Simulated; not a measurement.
**What other settings do to the phonons of (GaAs)1(ZnS)3 [001] superlattice, started as zinc blende**

Which inputs matter for the phonons of (GaAs)1(ZnS)3 [001] superlattice, started as zinc blende, and which break the run?

Main program and level: unnamed code; DFT PBEsol, scalar-relativistic, plane waves, PAW.

This is a report of a sequence of runs, with most program output left out.

The structure was built from a prototype and need not be the compound's stable phase.

## 1. The structure

Symmetry: Pmm2, No. 25, orthorhombic system. The conventional cell has a = 3.869 Å, b = 3.883 Å, c = 10.745 Å, α = 90.00°, β = 90.00°, γ = 90.00°. As has 2 Ga at 2.36 Å and 2 Zn at 2.39 Å nearest. Nearest to Ga lie 2 As at 2.36 Å and 2 S at 2.42 Å. S has 4 Zn at 2.32 to 2.36 Å nearest. Nearest to S lie 4 Zn at 2.32 to 2.35 Å. S has 2 Zn at 2.35 Å and 2 Ga at 2.42 Å nearest. Zn has 2 S at 2.36 Å and 2 As at 2.39 Å nearest. Farther neighbours and most contacts between anions are not listed.

Structure file:

```cif
data_structure
_symmetry_space_group_name_H-M 'Pmm2'
_symmetry_Int_Tables_number 25
_cell_length_a 3.8690
_cell_length_b 3.8826
_cell_length_c 10.7446
_cell_angle_alpha 90.000
_cell_angle_beta 90.000
_cell_angle_gamma 90.000
_cell_volume 161.40
loop_
_atom_site_label
_atom_site_type_symbol
_atom_site_symmetry_multiplicity
_atom_site_Wyckoff_symbol
_atom_site_fract_x
_atom_site_fract_y
_atom_site_fract_z
_atom_site_occupancy
As1 As 1 c 0.50000 0.00000 0.12704 1
Ga1 Ga 1 a 0.00000 0.00000 0.00077 1
S1 S 1 b 0.00000 0.50000 0.38221 1
S2 S 1 c 0.50000 0.00000 0.62475 1
S3 S 1 b 0.00000 0.50000 0.86651 1
Zn1 Zn 1 d 0.50000 0.50000 0.25643 1
Zn2 Zn 1 a 0.00000 0.00000 0.49991 1
Zn3 Zn 1 d 0.50000 0.50000 0.74237 1
```

## 2. Zone-centre response

The cell comes from relaxations at this level that are not shown. The zone centre is the only wavevector solved here; it holds the modes that light can see, as far as symmetry allows. No field response is asked.

input.yaml

```yaml
crystal:
  lattice:
    - [2.7357696653, 2.7357696653, 0.0]
    - [-2.7454189617, 2.7454189617, 0.0]
    - [0.0, 0.0, 10.7445663173]
  atoms:
    - { symbol: As, position: [0.5, 1.0, 0.1270448096] }
    - { symbol: Ga, position: [0.0, 0.0, 0.0007663727] }
    - { symbol: S, position: [0.0, 0.5, 0.3822142802] }
    - { symbol: S, position: [0.5, 1.0, 0.6247518243] }
    - { symbol: S, position: [0.0, 0.5, 0.8665108656] }
    - { symbol: Zn, position: [0.5, 0.5, 0.256430391] }
    - { symbol: Zn, position: [0.0, 0.0, 0.4999124177] }
    - { symbol: Zn, position: [0.5, 0.5, 0.7423690391] }
kpoints:
  mp_grid: { grid: [8, 8, 4] }
hamiltonian:
  xc: pbesol
scf:
  occupations: { method: fixed }
output:
  eigenvalues: true
phonons:
  method: dfpt
```

The run is started by

```console
> dft run input.yaml --threads 8 --pin off --max-ram 14336MiB --backend cpu --events-out ev --progress --plain --runs-dir out
```

Elapsed: 2.3 min, on 8 threads of Intel Xeon Platinum 8375C at 2.90GHz (Ice Lake), shared host; peak memory 3.2 GiB.

Numbers from this step:

| Property | Result |
| --- | --- |
| gap on the k-mesh | 0.4666 eV |
| volume per atom | 20.18 Å³ |
| sum-rule residual before enforcement | 1.51e-4 eV/Å² |
| point group | mm2 |
| highest optical mode at the zone centre (no LO-TO term) | 327.8 cm⁻¹ |
| lowest optical zone-centre mode | 63.54 cm⁻¹ |

Without the LO-TO term. Patterns of degenerate modes are one choice out of their space. The modes at Γ (shares of kinetic energy by element, %):

| mode | frequency (cm⁻¹) | symmetry | As % | Ga % | S % | Zn % |
| --- | --- | --- | --- | --- | --- | --- |
| 1 | 0.0 | acoustic | 17 | 16 | 22 | 45 |
| 2 | 0.0 | acoustic | 17 | 16 | 22 | 45 |
| 3 | 0.0 | acoustic | 17 | 16 | 22 | 45 |
| 4 | 63.5 | B2 | 30 | 8 | 9 | 53 |
| 5 | 68.4 | B1 | 27 | 30 | 10 | 34 |
| 6 | 72.3 | B2 | 0 | 57 | 17 | 26 |
| 7 | 76.2 | B1 | 2 | 1 | 19 | 78 |
| 8 | 84.1 | B1 | 4 | 4 | 15 | 78 |
| 9 | 86.7 | B2 | 1 | 3 | 20 | 77 |
| 10 | 128.6 | A1 | 24 | 14 | 12 | 50 |
| 11 | 144.6 | A1 | 0 | 9 | 23 | 68 |
| 12 | 208.0 | A1 | 3 | 13 | 1 | 83 |
| 13 | 232.7 | B2 | 5 | 16 | 69 | 10 |
| 14 | 256.5 | B1 | 0 | 0 | 72 | 28 |
| 15 | 259.5 | A1 | 50 | 28 | 13 | 9 |
| 16 | 261.4 | B2 | 46 | 1 | 11 | 42 |
| 17 | 272.2 | B1 | 5 | 3 | 73 | 20 |
| 18 | 276.3 | A1 | 4 | 1 | 72 | 24 |
| 19 | 287.5 | B1 | 2 | 1 | 81 | 17 |
| 20 | 297.3 | B2 | 0 | 0 | 73 | 27 |
| 21 | 300.9 | B1 | 44 | 45 | 9 | 1 |
| 22 | 314.6 | B2 | 0 | 0 | 80 | 20 |
| 23 | 314.8 | A1 | 0 | 1 | 86 | 13 |
| 24 | 327.8 | A1 | 2 | 18 | 72 | 8 |

Displacements in mode 4 (63.5 cm⁻¹), the largest set to 1:
```
As1 -0.85  0.85  0.00
Ga2  0.45 -0.45  0.00
S3   0.24 -0.24  0.00
S4   0.53 -0.53  0.00
S5   0.39 -0.39  0.00
Zn6 -1.00  1.00  0.00
Zn7  0.32 -0.32  0.00
Zn8  0.61 -0.61  0.00
```

Displacements in mode 20 (297.3 cm⁻¹), the largest set to 1:
```
As1  0.05 -0.05  0.00
Ga2  0.03 -0.03  0.00
S3   1.00 -1.00  0.00
S4   0.75 -0.75  0.00
S5  -0.22  0.22  0.00
Zn6 -0.09  0.09  0.00
Zn7 -0.44  0.44  0.00
Zn8 -0.31  0.31  0.00
```

Before it was imposed, the acoustic sum rule was missed by 1.5e-4 eV/Å². Small misses are needed for a sound result but don't prove that mesh and cutoff are converged. The lowest optical mode is real, 63.5 cm⁻¹.

## 3. Test: a smaller cell

The change under test: a smaller cell. A smaller cell should stiffen most modes. Against the base run the input also has a 2×2×1 q mesh and a cap on SCF iterations.

Edit input.yaml of step 2 so:

```diff
@@ -2,5 +2,5 @@
   lattice:
-    - [2.7357696653, 2.7357696653, 0.0]
-    - [-2.7454189617, 2.7454189617, 0.0]
-    - [0.0, 0.0, 10.7445663173]
+    - [2.5989811821, 2.5989811821, 0.0]
+    - [-2.6081480136, 2.6081480136, 0.0]
+    - [0.0, 0.0, 10.2073380014]
   atoms:
@@ -20,2 +20,3 @@
   occupations: { method: fixed }
+  max_iter: 60
 output:
@@ -24 +25,12 @@
   method: dfpt
+  dielectric: true
+  rigid_motions: translations
+  qmesh: [2, 2, 1]
+  temperatures: { t_max: 1000, t_step: 50 }
+  qpath:
+    path:
+      - [[0.0, 0.0, 0.0], [0.5, 0.0, 0.0], [0.5, 0.5, 0.0], [0.0, 0.5, 0.0], [0.0, 0.0, 0.0], [0.0, 0.0, 0.5], [0.5, 0.0, 0.5], [0.5, 0.5, 0.5], [0.0, 0.5, 0.5], [0.0, 0.0, 0.5]]
+      - [[0.5, 0.0, 0.0], [0.5, 0.0, 0.5]]
+      - [[0.0, 0.5, 0.0], [0.0, 0.5, 0.5]]
+      - [[0.5, 0.5, 0.0], [0.5, 0.5, 0.5]]
+    npoints: 10
```

It took 9.1 min on 8 threads; peak memory 4.3 GiB; 66 min of CPU time.

The run finished. A setting was moved off its sound value on purpose, so it serves as a test and not as the result.

The fault put into the input: a cell 5 % too short on each side.

## 4. Test: a typed displacement of 0.002 Å

The change under test: a typed displacement of 0.002 Å. A short step drowns in force noise and a long one picks up anharmonic terms. Against the base run the input also has finite displacements, to which this key belongs, in place of linear response, in the unit cell.

input.yaml

```yaml
crystal:
  lattice:
    - [2.7357696653, 2.7357696653, 0.0]
    - [-2.7454189617, 2.7454189617, 0.0]
    - [0.0, 0.0, 10.7445663173]
  atoms:
    - { symbol: As, position: [0.5, 1.0, 0.1270448096] }
    - { symbol: Ga, position: [0.0, 0.0, 0.0007663727] }
    - { symbol: S, position: [0.0, 0.5, 0.3822142802] }
    - { symbol: S, position: [0.5, 1.0, 0.6247518243] }
    - { symbol: S, position: [0.0, 0.5, 0.8665108656] }
    - { symbol: Zn, position: [0.5, 0.5, 0.256430391] }
    - { symbol: Zn, position: [0.0, 0.0, 0.4999124177] }
    - { symbol: Zn, position: [0.5, 0.5, 0.7423690391] }
kpoints:
  mp_grid: { grid: [8, 8, 4] }
hamiltonian:
  xc: pbesol
scf:
  occupations: { method: fixed }
output:
  eigenvalues: true
phonons:
  method: fd
  supercell: [1, 1, 1]
  amplitude: 0.002
```

Run time: 2 min. Hardware: 8 threads; peak memory 1.4 GiB; 15 min of CPU time.

This step gave:

```yaml
sum_rule_residual_before_enforcement: 1.35e-4 eV/Å²
```

Without the LO-TO term. Patterns of degenerate modes are one choice out of their space. The modes at Γ (shares of kinetic energy by element, %):

| mode | frequency (cm⁻¹) | symmetry | As % | Ga % | S % | Zn % |
| --- | --- | --- | --- | --- | --- | --- |
| 1 | 0.0 | acoustic | 17 | 16 | 22 | 45 |
| 2 | 0.0 | acoustic | 17 | 16 | 22 | 45 |
| 3 | 0.0 | acoustic | 17 | 16 | 22 | 45 |
| 4 | 63.5 | B2 | 30 | 8 | 9 | 53 |
| 5 | 68.4 | B1 | 27 | 30 | 10 | 34 |
| 6 | 72.3 | B2 | 0 | 57 | 17 | 26 |
| 7 | 76.2 | B1 | 2 | 1 | 19 | 78 |
| 8 | 84.1 | B1 | 4 | 4 | 15 | 78 |
| 9 | 86.7 | B2 | 1 | 3 | 20 | 77 |
| 10 | 128.6 | A1 | 24 | 14 | 12 | 50 |
| 11 | 144.6 | A1 | 0 | 9 | 23 | 68 |
| 12 | 208.0 | A1 | 3 | 13 | 1 | 83 |
| 13 | 232.7 | B2 | 5 | 16 | 69 | 10 |
| 14 | 256.5 | B1 | 0 | 0 | 72 | 28 |
| 15 | 259.5 | A1 | 50 | 28 | 13 | 9 |
| 16 | 261.4 | B2 | 46 | 1 | 11 | 42 |
| 17 | 272.2 | B1 | 5 | 3 | 73 | 20 |
| 18 | 276.3 | A1 | 4 | 1 | 72 | 24 |
| 19 | 287.6 | B1 | 2 | 1 | 81 | 17 |
| 20 | 297.3 | B2 | 0 | 0 | 73 | 27 |
| 21 | 300.9 | B1 | 44 | 45 | 9 | 1 |
| 22 | 314.6 | B2 | 0 | 0 | 80 | 20 |
| 23 | 314.8 | A1 | 0 | 1 | 86 | 13 |
| 24 | 327.8 | A1 | 2 | 18 | 72 | 8 |

With finite displacements and a typed displacement of 0.002 Å in place of linear response, the modes at Γ move by less than 0.1 cm⁻¹.

## 5. What came out

| Quantity | Value |
| --- | --- |
| highest optical mode at the zone centre (no LO-TO term), base | 328 cm⁻¹ |
| lowest optical zone-centre mode, base | 63.5 cm⁻¹ |
| highest optical mode at the zone centre (no LO-TO term), a typed displacement of 0.002 Å | 328 cm⁻¹ |
| lowest optical zone-centre mode, a typed displacement of 0.002 Å | 63.5 cm⁻¹ |

What this shows: Of the tests that ran, the largest move (95.7 cm⁻¹) comes with a smaller cell. With a smaller cell the modes at Γ move by up to 95.7 cm⁻¹, and the result is not to be trusted. With finite displacements and a typed displacement of 0.002 Å in place of linear response, the modes at Γ move by less than 0.1 cm⁻¹. The starting cell was built on a prototype and not taken from a measurement, so the phase need not exist. These are harmonic frequencies at zero temperature: anharmonic shifts, linewidths and thermal expansion are left out.

[Logs are printed without paths, hosts, clocks, repeated set-up lines and the standing remarks that a program may print on its own settings, such as how far it seeks lower states.]

[Hosts, paths, dates, database ids (printed as entryN), source tags and the programs' standing remarks are cut or masked in the printed files.]
